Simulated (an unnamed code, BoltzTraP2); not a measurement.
# Band extrema and thermoelectric coefficients of Ca2TeS (invented, started as alpha-NaFeO2)

How do electrons and holes move in Ca2TeS (invented, started as alpha-NaFeO2)? Find the band edges, their curvature and the transport coefficients against doping.

Method: DFT PBEsol, scalar-relativistic, plane waves, PAW, in the unnamed code.

## (1) The starting structure

Symmetry: R-3m, No. 166, trigonal system. Conventional cell: a = 4.278 Å, b = 4.278 Å, c = 20.958 Å, α = 90.00°, β = 90.00°, γ = 120.00°. Nearest to S lie 6 Ca at 3.02 Å. Nearest to Te lie 6 Ca at 3.02 Å. Ca has 3 Te at 3.02 Å and 3 S at 3.02 Å nearest. Farther neighbours and most contacts between anions are not listed.

## (2) A first look on a coarse mesh

A cheap first run: it tells metal from semiconductor and sets the mesh and the occupations of what follows.

File input.yaml:

```yaml
crystal:
  lattice:
    - [2.138998, 1.234951, 6.985938]
    - [-2.138998, 1.234951, 6.985938]
    - [0.0, -2.469902, 6.985938]
  atoms:
    - { symbol: S, position: [1.0, 0.0, 0.0] }
    - { symbol: Te, position: [0.5, 0.5, 0.5] }
    - { symbol: Ca, position: [0.25, 0.25, 0.25] }
    - { symbol: Ca, position: [0.75, 0.75, 0.75] }
kpoints:
  mp_grid: { grid: [6, 6, 6] }
hamiltonian:
  xc: pbesol
scf:
  occupations: { method: gaussian, width: 0.1 }
output:
  forces: true
  stress: true
  eigenvalues: true
```

Command:

```bash
> dft run input.yaml --threads 2 --pin off --max-ram 5120MiB --backend cpu --events-out ev --progress --plain --runs-dir out
```

Numbers of over 12 decimals in the logs are rounded to 6 here.

What it wrote:

```text
basis.fft_grid_basis auto: the FFT boxes are laid along the combinations [[1, 0, -1], [0, 1, -1], [0, 0, 1]] of the cell's own vectors, 4.278, 4.278 and 7.410 Å long. The dense box has 30×30×50 points. Along the cell's own vectors, as sized, it would have 50×50×50, 2.78 times as many. Of the 12 symmetry operations that the crystal satisfies within crystal.symmetry.tolerance (time reversal apart; of a slab, those that [...]
Engine: dft, aarch64-unknown-linux-gnu
Pseudopotentials: kind: paw
Pseudopotential: S, paw, valence charge 6, recommended cutoff 420 eV (normal), S.paw
Pseudopotential: Te, paw, valence charge 16, recommended cutoff 420 eV (normal), Te.paw
Pseudopotential: Ca, paw, valence charge 10, recommended cutoff 420 eV (normal), Ca.paw
Functional definition: PBEsol
  exchange = pbesol_x
  correlation = pbesol_c
Crystal: 4 atoms, lattice volume = 110.723 Å³
Basis set: ecut = 420 eV, 2135 PW (Γ), FFT grids on a1−a3, a2−a3, a3, exchange–correlation on 60×60×100 points (8 copies of the dense FFT grid, shifted against one another)
Bands: 26, of which v1, the nominal top of the filled ones, is band 21 counted from 1 (20 counted from 0)
Symmetry: 12 space group operations
Space group: R-3m (ITA 166), of the structure as read, at distance tolerance 4.8e-5 Å
k-points: 32 of 216
Non-local potential: S, projectors of the file, l = 0: 2, l = 1: 2, l = 2: 2
Non-local potential: Te, projectors of the file, l = 0: 2, l = 1: 2, l = 2: 2, l = 3: 2
Non-local potential: Ca, projectors of the file, l = 0: 3, l = 1: 2, l = 2: 2
PAW form: soft (Blöchl's): semilocal exchange-correlation on the pseudo side does not see the compensation charge
PAW frozen core: S, regenerated for the run's functional, and the local potential with it (the file was generated under x = pbe(κ = 0.804, μ = 0.219515), c = pbe(β = 0.066725))
PAW frozen core: Te, regenerated for the run's functional, and the local potential with it (the file was generated under x = pbe(κ = 0.804, μ = 0.219515), c = pbe(β = 0.066725))
PAW frozen core: Ca, regenerated for the run's functional, and the local potential with it (the file was generated under x = pbe(κ = 0.804, μ = 0.219515), c = pbe(β = 0.066725))
PAW one-centre angular grid: S, 110 points (default); XC on 64 Gauss nodes
PAW one-centre angular grid: Te, 590 points (default); XC on 64 Gauss nodes
PAW one-centre angular grid: Ca, 110 points (default); XC on 64 Gauss nodes
Initial density: superposition of atomic densities (neutral atoms: chi_scale 0, normalization atom), corrected by the library's trained network
Initial wavefunctions: pseudopotential atomic-orbital guess
Functional: x = pbesol(κ = 0.804, μ = 0.123457), c = pbesol(β = 0.046)
SCF iter   1: F=—  HF=-11381.152858 eV  |F-HF|=—  |Δ(HF+E_count)|=         —  Δρ=3.72e-3  dr2=2.70e-2  ethr=1.77e-3  ⟨swp⟩=8.4  Hψ=4536  notcnv=0
preconditioner: auto → Resta (q_TF=auto, 2.321 Å⁻¹)  ε∞=4.2  [insulator: Δε(μ)=1.679 eV  Ē_g=7.848 eV  σ=0.100 eV  W_gap=1.00  n_scr=28 (ndim 8)  ℏωp=14.1 eV  f_vac=0.000  D(μ)=0.00/eV (n_scr^D=0)  ε∞_Penn≈4.2]
SCF iter   2: F=—  HF=-11381.145923 eV  |F-HF|=—  |Δ(HF+E_count)|=   6.93e-3  Δρ=1.56e-3  dr2=4.36e-3  ethr=6.42e-5  ⟨swp⟩=2.0  Hψ=1318  notcnv=0  defer=1
SCF iter   3: F=—  HF=-11381.145042 eV  |F-HF|=—  |Δ(HF+E_count)|=   8.82e-4  Δρ=4.47e-4  dr2=2.29e-4  ethr=1.04e-5  ⟨swp⟩=2.6  Hψ=1337  notcnv=0
automatic band count: iteration 3 solves 25 bands in place of 26: the levels show a gap, and the empty bands left out lie too high to hold charge; the band table lists the bands solved (type scf.n_extra_bands for more)
SCF iter   4: F=—  HF=-11381.145089 eV  |F-HF|=—  |Δ(HF+E_count)|=   4.80e-5  Δρ=1.01e-4  dr2=2.16e-5  ethr=5.45e-7  ⟨swp⟩=2.6  Hψ=1365  notcnv=0
SCF iter   5: F=—  HF=-11381.145084 eV  |F-HF|=—  |Δ(HF+E_count)|=   5.56e-6  Δρ=2.97e-5  dr2=9.53e-7  ethr=5.14e-8  ⟨swp⟩=2.0  Hψ=1408  notcnv=0
SCF iter   6: F=-11381.145085 eV  HF=-11381.145085 eV  |F-HF|=4.52e-8  |Δ(HF+E_count)|=   6.56e-7  Δρ=8.45e-6  dr2=8.73e-8  ethr=2.38e-10  ⟨swp⟩=8.1  Hψ=3819  notcnv=0
SCF 1 converged in 6 iterations: F = -11381.145085 eV  dr2 = 8.73e-8
  greatest PAW one-centre occupation: 0.998 electrons in one spin orbital (limit 2), on the Te atom at site 1 (counted from 0), in its partial waves of l = 2
SCF converged after 6 iterations
Free energy (F): -11381.145085 eV
Harris-Foulkes:  -11381.145085 eV  (|F-HF|=4.52e-8)
Internal energy: -11381.145085 eV  (E = F + TS)
E sigma→0 (E₀):  -11381.145085 eV
Fermi energy:    7.412583 eV
--- Per-component energies (eV) ---
  E_band       = -549.198479
  E_kinetic    = 844.097125
  E_local      = -3114.832110  (includes V_loc(G=0)·N_el)
  E_nonlocal   = -149.925259
  E_hartree    = 1460.911179
  E_xc         = -492.764156
  E_vxc        = -534.369370  (∫ρ·V_xc dr)
  E_paw        = -6843.057584  (= ΣΔE_a)
  E_vpaw       = -515.988808  (= ΣTr[D̂ρ^β])
  E_aug_tail   = -0.000193  (compensation charges beyond the density's cutoff)
  E_ewald      = -3086.248440
  E_core_change = 0.674353  (= ΣΔE_core)
  E_smearing   = -0.000000  (= −TS)
  E_closure    = 0.000000  (closes the sum)
  Σ components = -11381.145085   (vs F -11381.145085, Δ=0.00e0)
--- Forces (eV/Å), atoms counted from 1 ---
  atom   1  S      0.00000000    -0.00000000     0.00000000
  atom   2  Te     0.00000000    -0.00000000    -0.00000000
  atom   3  Ca     0.00000000     0.00000000     1.45736433
  atom   4  Ca    -0.00000000    -0.00000000    -1.45736433
  max |Σ_I F_I| component: 3.28e-29 eV/Å
--- Stress (GPa, compression-positive) ---
       -0.985481       0.000000      -0.000000
        0.000000      -0.985481      -0.000000
       -0.000000      -0.000000      -1.193761
  P = ⅓ Tr σ = -1.0549 GPa (-10.549 kbar)
--- Band table (eV; the first three rows and the last of 32) ---
  k-point 0: bands = [... 17 lower, 5.3780, 6.4974, 6.5477, 6.5477, 9.6864, 9.9284, 9.9284, 9.9475]
  k-point 1: bands = [... 17 lower, 5.3749, 5.4591, 6.1702, 6.2358, 9.6805, 10.0911, 10.4386, 10.6392]
  k-point 2: bands = [... 17 lower, 4.5931, 5.3779, 5.5509, 5.7527, 9.3787, 10.2559, 10.9581, 11.1420]
  k-point 31: bands = [... 17 lower, 5.7599, 5.7599, 5.9675, 5.9675, 9.8726, 10.0735, 10.4485, 10.4485]
```

Wall time 2.7 s (2 threads of Arm Neoverse V1, shared host); peak memory 0.4 GiB; 5.2 s of CPU time.

Numbers from this step:

```yaml
free_energy: -11381.1451 eV
pressure: -1.055 GPa
energy_per_atom: -2845.2863 eV
volume_per_atom: 27.68 Å³
vbm_k: 0, 0, 0
cbm_k: 0, -0.5, -0.5
gap_on_the_ground_state_mesh: 1.732 eV
direct_gap_on_the_ground_state_mesh: 2.699 eV
```

Force by atom:

```tsv
atom	x (eV/Å)	y (eV/Å)	z (eV/Å)	size
S1	0.00	0.00	0.00	0.00
Te2	0.00	0.00	0.00	0.00
Ca3	0.00	0.00	1.46	1.46
Ca4	0.00	0.00	-1.46	1.46
```

The cell starts stretched (-1.1 GPa), and the mesh shows a gap of 1.73 eV.

## (3) Rough relaxation

The start is far from rest, so a rough relaxation on the coarse mesh comes first.

Edit input.yaml of step 2 so:

```diff
@@ -20 +20,6 @@
   eigenvalues: true
+relax:
+  adjacent_minimum: "off"
+  f_tol: 0.05
+  max_steps: 80
+  cell: { stress_tol: 0.5 }
```

What it wrote:

```text
[...]
Crystal: 4 atoms, lattice volume = 110.723 Å³
Basis set: ecut = 420 eV, 2135 PW (Γ), FFT grids on a1−a3, a2−a3, a3, exchange–correlation on 60×60×100 points (8 copies of the dense FFT grid, shifted against one another)
Bands: 26, of which v1, the nominal top of the filled ones, is band 21 counted from 1 (20 counted from 0)
Symmetry: 12 space group operations
[...]
k-points: 32 of 216
[...]
SCF iter   1: F=—  HF=-11381.152858 eV  |F-HF|=—  |Δ(HF+E_count)|=         —  Δρ=3.72e-3  dr2=2.70e-2  ethr=1.77e-3  ⟨swp⟩=8.4  Hψ=4536  notcnv=0
[...]
SCF iter   6: F=-11381.145085 eV  HF=-11381.145085 eV  |F-HF|=4.61e-8  |Δ(HF+E_count)|=   6.56e-7  Δρ=8.49e-6  dr2=8.74e-8  ethr=2.38e-10  ⟨swp⟩=10.8  Hψ=4351  notcnv=0
SCF 1 converged in 6 iterations: F = -11381.145085 eV  dr2 = 8.74e-8
[...]
relax step   1: F+E_penalty+E_count = -11381.14508463 eV  Δ(F+E_penalty+E_count) = +0.000e0 eV  max|allowed force component| = 1.457e0 eV/Å  Δτ_max = 0.0000 Å  P = -1.055 GPa  Ω = 110.723 Å³  (6 SCF iters, dr2 threshold 1.00e-7 eV, accepted)
Crystal: 4 atoms, lattice volume = 109.305 Å³
[...]
iter 1 solved again at ethr=2.53e-4 eV; its pass at ethr=3.10e-3 eV (dr2=1.06e-1 eV) is discarded
SCF iter   1: F=—  HF=-11381.444955 eV  |F-HF|=—  |Δ(HF+E_count)|=         —  Δρ=1.03e-2  dr2=1.24e-1  ethr=2.53e-4  ⟨swp⟩=1.0  Hψ=5382  notcnv=0
eigensolver tolerance schedule calibrated: the retry pair's looser diagonalisation under-reported the residual by θ = 0.14 (0.13/decade); ethr = c·dr2/N_el runs at the constant in force after the calibration composes with the one it found (an armed cap, an earlier calibration), c = 5.7e-2
[...]
SCF iter   2: F=—  HF=-11381.415304 eV  |F-HF|=—  |Δ(HF+E_count)|=   2.97e-2  Δρ=4.83e-3  dr2=2.38e-2  ethr=1.69e-4  ⟨swp⟩=2.1  Hψ=1440  notcnv=0
[...]
SCF iter   6: F=-11381.413479 eV  HF=-11381.413479 eV  |F-HF|=8.45e-8  |Δ(HF+E_count)|=   4.23e-9  Δρ=9.91e-6  dr2=1.75e-7  ethr=5.42e-10  ⟨swp⟩=8.7  Hψ=4141  notcnv=0
SCF 2 converged in 6 iterations: F = -11381.413479 eV  dr2 = 1.75e-7
relax step   2: F+E_penalty+E_count = -11381.41347905 eV  Δ(F+E_penalty+E_count) = -2.684e-1 eV  max|allowed force component| = 1.463e-1 eV/Å  Δτ_max = 0.1950 Å  P = -1.480 GPa  Ω = 109.305 Å³  energy of the carried Pulay correction = +7.361e-5 eV  (6 SCF iters, dr2 threshold 4.00e-7 eV, accepted)
Crystal: 4 atoms, lattice volume = 107.412 Å³
Basis set: ecut = 420 eV, 2111 PW (Γ), FFT grids on a1−a3, a2−a3, a3, exchange–correlation on 60×60×100 points (8 copies of the dense FFT grid, shifted against one another)
[...]
SCF iter   5: F=-11381.429819 eV  HF=-11381.429819 eV  |F-HF|=1.04e-8  |Δ(HF+E_count)|=   8.95e-8  Δρ=8.39e-6  dr2=9.55e-8  ethr=9.52e-10  ⟨swp⟩=7.7  Hψ=4048  notcnv=0
SCF 3 converged in 5 iterations: F = -11381.429819 eV  dr2 = 9.55e-8
relax step   3: F+E_penalty+E_count = -11381.42981906 eV  Δ(F+E_penalty+E_count) = -1.634e-2 eV  max|allowed force component| = 4.516e-2 eV/Å  Δτ_max = 0.0112 Å  P = -0.670 GPa  Ω = 107.412 Å³  energy of the carried Pulay correction = +1.734e-4 eV  (5 SCF iters, dr2 threshold 4.00e-7 eV, accepted)
[...]
relax step   4: F+E_penalty+E_count = -11381.43320953 eV  Δ(F+E_penalty+E_count) = -3.390e-3 eV  max|allowed force component| = 5.880e-3 eV/Å  Δτ_max = 0.0047 Å  P = +0.018 GPa  Ω = 105.911 Å³  energy of the carried Pulay correction = +2.538e-4 eV  (5 SCF iters, dr2 threshold 4.00e-7 eV, accepted)
[...]
SCF iter   1: F=—  HF=-11381.432963 eV  |F-HF|=—  |Δ(HF+E_count)|=         —  Δρ=2.51e-5  dr2=1.42e-7  ethr=4.36e-7  ⟨swp⟩=3.2  Hψ=6730  notcnv=0
eigensolver tolerance schedule: the retry pair's looser diagonalisation over-reported the residual by 1290.47 of it (diagonalisation noise at 0.22 of the residual, at the tolerance the schedule requests for it); recorded, not acted on — ethr = c·dr2/N_el stays at c = 1.0e-1
[...]
SCF iter   2: F=—  HF=-11381.432967 eV  |F-HF|=—  |Δ(HF+E_count)|=   3.85e-6  Δρ=1.27e-5  dr2=4.05e-8  ethr=3.37e-10  ⟨swp⟩=2.6  Hψ=1553  notcnv=0
[...]
SCF iter   4: F=-11381.432967 eV  HF=-11381.432967 eV  |F-HF|=2.58e-10  |Δ(HF+E_count)|=   2.05e-9  Δρ=6.26e-7  dr2=5.96e-10  ethr=9.52e-12  ⟨swp⟩=6.2  Hψ=3523  notcnv=0
SCF 5 converged in 4 iterations: F = -11381.432967 eV  dr2 = 5.96e-10
relax step   5: F+E_penalty+E_count = -11381.43296694 eV  Δ(F+E_penalty+E_count) = +2.426e-4 eV  max|allowed force component| = 5.876e-3 eV/Å  Δτ_max = 0.0000 Å  P = +0.018 GPa  Ω = 105.911 Å³  stress off target by 3.19e-2 GPa  SCF on the basis re-selected at this cell (its energy is not comparable with the rows above)  (4 SCF iters)
basis re-selected at this cell: Δ(F+E_penalty+E_count) = +2.426e-4 eV, ΔP = -0.001 GPa vs the last step (what re-selecting the basis moved, of the pressure what is left beyond the Pulay correction that the steps carried, after the strain that the cell walked since its last selection, with what the two solves' SCF thresholds leave and, on support functions, any second-order correction that the steps lacked; it is no m [...]
SCF converged after 4 iterations
Free energy (F): -11381.432967 eV
[...]
Internal energy: -11381.432967 eV  (E = F + TS)
E sigma→0 (E₀):  -11381.432967 eV
Fermi energy:    8.133833 eV
[...]
--- Forces (eV/Å), atoms counted from 1 ---
  atom   1  S      0.00000000    -0.00000000     0.00000000
  atom   2  Te    -0.00000000    -0.00000000     0.00000000
  atom   3  Ca    -0.00000000     0.00000000     0.00587639
  atom   4  Ca     0.00000000    -0.00000000    -0.00587639
  max |Σ_I F_I| component: 2.31e-18 eV/Å
--- Stress (GPa, compression-positive) ---
        0.031902       0.000000      -0.000000
        0.000000       0.031902       0.000000
       -0.000000       0.000000      -0.010827
  P = ⅓ Tr σ = 0.0177 GPa (0.177 kbar)
--- Band table (eV; the first three rows and the last of 32) ---
  k-point 0: bands = [... 17 lower, 5.3491, 6.9015, 7.5533, 7.5533, 10.1137, 10.4282, 10.4282, 10.5159, ... 1 higher]
  k-point 1: bands = [... 17 lower, 5.3236, 6.3275, 6.6073, 7.2203, 10.1809, 10.6109, 10.9742, 10.9843, ... 1 higher]
  k-point 2: bands = [... 17 lower, 4.9958, 5.2599, 5.9738, 6.7643, 9.8649, 10.7482, 11.6625, 11.7029, ... 1 higher]
  k-point 31: bands = [... 17 lower, 5.4524, 5.4524, 7.2154, 7.2154, 10.4145, 10.6399, 10.8938, 10.8938, ... 1 higher]
--- Relaxed structure (4 steps of the walk, 4 accepted, 1 SCFs on fresh bases) ---
  F+E_penalty+E_count = -11381.43296694 eV   max|allowed force component| = 5.876e-3 eV/Å   (the final SCF, on the basis selected at the relaxed cell)
  cell:  # Å, volume = 105.9107 Å³
    - [2.099599, 1.212204, 6.935474]
    - [-2.099599, 1.212204, 6.935474]
    - [0, -2.424409, 6.935474]
  atoms:
    - { symbol: S, position: [1.000000, 0.0, 0.0] }
    - { symbol: Te, position: [0.5, 0.5, 0.500000] }
    - { symbol: Ca, position: [0.258544, 0.258544, 0.258544] }
    - { symbol: Ca, position: [0.741456, 0.741456, 0.741456] }
```

Wall time 14 s (2 threads); peak memory 0.41 GiB.

Step by step:

```tsv
step	energy less that of the first step (eV)	largest force component (eV/Å)	pressure (GPa)	volume (Å³)
1	0.0000	1.4574	-1.05	110.72
2	-0.2684	0.1463	-1.48	109.31
3	-0.2847	0.0452	-0.67	107.41
4	-0.2881	0.0059	0.02	105.91
5*	-0.2879	0.0059	0.02	105.91
```

Relaxation steps marked * repeat the geometry before them on a plane-wave basis chosen anew for their cell, so energy and pressure can jump there.

The run keeps the 12 symmetry operations that it works with, so distortions that break them were not tested.

```tsv
conventional cell, symmetrised	before	after	change
a (Å)	4.278	4.199	-1.8 %
b (Å)	4.278	4.199	-1.8 %
c (Å)	20.958	20.806	-0.7 %
volume (Å³/atom)	27.68	26.48	-4.3 %
```

The atoms that moved most (Å, as changes of fractional coordinates times the final cell):

```tsv
atom	dx	dy	dz	length
Ca4	0.000	0.000	-0.178	0.178
Ca3	0.000	0.000	0.178	0.178
```

This step gave:

```
free energy                         : -11381.4330 eV
pressure                            : 0.01766 GPa
energy per atom                     : -2845.3582 eV
volume per atom                     : 26.48 Å³
gap on the ground-state mesh        : 1.165 eV
direct gap on the ground-state mesh : 2.106 eV
```

The relaxation ends with a largest force component of 0.0059 eV/Å and a pressure of 0.02 GPa.

## (4) Relaxing the structure

Gaps and masses hang on the geometry, which is therefore relaxed at this level first.

File input.yaml:

```yaml
crystal:
  lattice:
    - [2.0995993824, 1.2122042686, 6.9354744427]
    - [-2.0995993824, 1.2122042686, 6.9354744427]
    - [0.0, -2.4244085372, 6.9354744427]
  atoms:
    - { symbol: S, position: [1.0, 0.0, 0.0] }
    - { symbol: Te, position: [0.5, 0.5, 0.5] }
    - { symbol: Ca, position: [0.2585439192, 0.2585439192, 0.2585439192] }
    - { symbol: Ca, position: [0.7414560808, 0.7414560808, 0.7414560808] }
kpoints:
  mp_grid: { grid: [9, 9, 9] }
hamiltonian:
  xc: pbesol
scf:
  occupations: { method: gaussian, width: 0.02 }
output:
  forces: true
  stress: true
  eigenvalues: true
relax:
  adjacent_minimum: "off"
  f_tol: 0.005
  max_steps: 80
  cell: { stress_tol: 0.05 }
```

What it wrote:

```text
[...]
Crystal: 4 atoms, lattice volume = 105.911 Å³
Basis set: ecut = 420 eV, 2045 PW (Γ), FFT grids on a1−a3, a2−a3, a3, exchange–correlation on 60×60×100 points (8 copies of the dense FFT grid, shifted against one another)
Bands: 26, of which v1, the nominal top of the filled ones, is band 21 counted from 1 (20 counted from 0)
Symmetry: 12 space group operations
[...]
--- Relaxed structure (3 steps of the walk, 2 accepted, 1 SCFs on fresh bases) ---
[...]
cell:  # Å, volume = 105.9153 Å³
    - [2.099794, 1.212317, 6.934491]
    - [-2.099794, 1.212317, 6.934491]
    - [0, -2.424634, 6.934491]
  atoms:
    - { symbol: S, position: [1.0, 0.0, 5.551115123125783e-17] }
    - { symbol: Te, position: [0.5, 0.5, 0.5] }
    - { symbol: Ca, position: [0.258589, 0.258589, 0.258589] }
    - { symbol: Ca, position: [0.741411, 0.741411, 0.741411] }
[key lines of the parts left out:]
SCF converged after 4 iterations
Free energy (F): -11381.435218 eV
Fermi energy:    8.153312 eV
P = ⅓ Tr σ = -0.0004 GPa (-0.004 kbar)
```

Wall time 26 s (2 threads); peak memory 0.51 GiB.

Little changed from the start: no atom moved by 0.005 Å and no cell edge by 0.1 %.

Numbers from this step:

```
free energy                         : -11381.4352 eV
pressure                            : -4.11e-4 GPa
energy per atom                     : -2845.3588 eV
CBM k                               : 0.1111, -0.4444, -0.4444
gap on the ground-state mesh        : 1.200 eV
direct gap on the ground-state mesh : 2.124 eV
```

## (5) Tighter thresholds

The runs that follow take small differences, which need a base closer to rest than an ordinary relaxation gives.

File input.yaml:

```yaml
crystal:
  lattice:
    - [2.099794409, 1.2123168673, 6.9344910641]
    - [-2.099794409, 1.2123168673, 6.9344910641]
    - [0.0, -2.4246337345, 6.9344910641]
  atoms:
    - { symbol: S, position: [1.0, 0.0, 0.0] }
    - { symbol: Te, position: [0.5, 0.5, 0.5] }
    - { symbol: Ca, position: [0.2585886154, 0.2585886154, 0.2585886154] }
    - { symbol: Ca, position: [0.7414113846, 0.7414113846, 0.7414113846] }
kpoints:
  mp_grid: { grid: [9, 9, 9] }
hamiltonian:
  xc: pbesol
scf:
  occupations: { method: fixed }
output:
  forces: true
  stress: true
  eigenvalues: true
relax:
  adjacent_minimum: "off"
  f_tol: 0.001
  max_steps: 60
  cell: { stress_tol: 0.01 }
```

What it wrote:

```text
[...]
Crystal: 4 atoms, lattice volume = 105.915 Å³
Basis set: ecut = 420 eV, 2045 PW (Γ), FFT grids on a1−a3, a2−a3, a3, exchange–correlation on 60×60×100 points (8 copies of the dense FFT grid, shifted against one another)
Bands: 26, of which v1, the nominal top of the filled ones, is band 21 counted from 1 (20 counted from 0)
Symmetry: 12 space group operations
[...]
--- Relaxed structure (1 steps of the walk, 1 accepted, 1 SCFs on fresh bases) ---
[...]
cell:  # Å, volume = 105.9153 Å³
    - [2.099794, 1.212317, 6.934491]
    - [-2.099794, 1.212317, 6.934491]
    - [0.0, -2.424634, 6.934491]
  atoms:
    - { symbol: S, position: [1.0, 0.0, 0.0] }
    - { symbol: Te, position: [0.500000, 0.500000, 0.500000] }
    - { symbol: Ca, position: [0.258589, 0.258589, 0.258589] }
    - { symbol: Ca, position: [0.741411, 0.741411, 0.741411] }
[key lines of the parts left out:]
SCF converged after 6 iterations
Free energy (F): -11381.435218 eV
Fermi energy:    7.553407 eV
P = ⅓ Tr σ = -0.0004 GPa (-0.004 kbar)
```

Wall time 15 s (2 threads); peak memory 0.49 GiB.

Little changed from the start: no atom moved by 0.005 Å and no cell edge by 0.1 %.

This step gave:

```yaml
pressure: -4.10e-4 GPa
```

(Part 1 of 3 ends here.)

[Launcher and loader lines and one remark on files are left out of these logs.]

[Logs are printed without paths, hosts, clocks, repeated set-up lines and the standing remarks that a program may print on its own settings, such as how far it seeks lower states.]

[Hosts, paths, dates, database ids (printed as entryN), source tags and the programs' standing remarks are cut or masked in the printed files.]
